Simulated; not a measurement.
# Settings and their price: hcp Mg, size series (36 atoms)

The cell holds 36 atoms: 36 Mg. Its edges and angles: a = 9.627 Å, b = 9.627 Å, c = 10.422 Å, α = 90.0°, β = 90.0°, γ = 120.0°. It derives from Mg (hcp), repeated 3×3×2. Hcp Mg (a = 3.209 Å, c = 5.211 Å), 3 x 3 x 2 conventional cells; every coordinate displaced by a Gaussian of 0.05 Å.

Geometry: as built.

Reference run: Kohn-Sham DFT, PBE, PAW (set soft_2), plane waves, cutoff 420 eV, k-mesh 2×2×2, cold smearing of 0.15 eV.

- r.m.s. force component: 0.1159 eV/Å
- pressure: -0.2692 GPa
- spacing of highest filled and lowest empty level: 0.0227 eV
- SCF cycles: 6
- time: 31 s on 4 threads of Arm Neoverse V2, shared host

Variants, in no order:
A. functional PBEsol
B. functional BLYP
C. Γ point alone
D. k-mesh 3×3×3
E. dispersion D3(BJ)+ATM

Q: Order the variants from the smallest to the largest r.m.s. change of the forces.

E, A, D, B, C.

| variant | Δ force, r.m.s. (meV/Å) | share of r.m.s. force (%) |
| --- | --- | --- |
| E. dispersion D3(BJ)+ATM | 0.831 | 0.717 |
| A. functional PBEsol | 2.02 | 1.75 |
| D. k-mesh 3×3×3 | 9.72 | 8.39 |
| B. functional BLYP | 21.4 | 18.5 |
| C. Γ point alone | 56.9 | 49.1 |

[Hosts, paths, dates, database ids (printed as entryN), source tags and the programs' standing remarks are cut or masked in the printed files.]
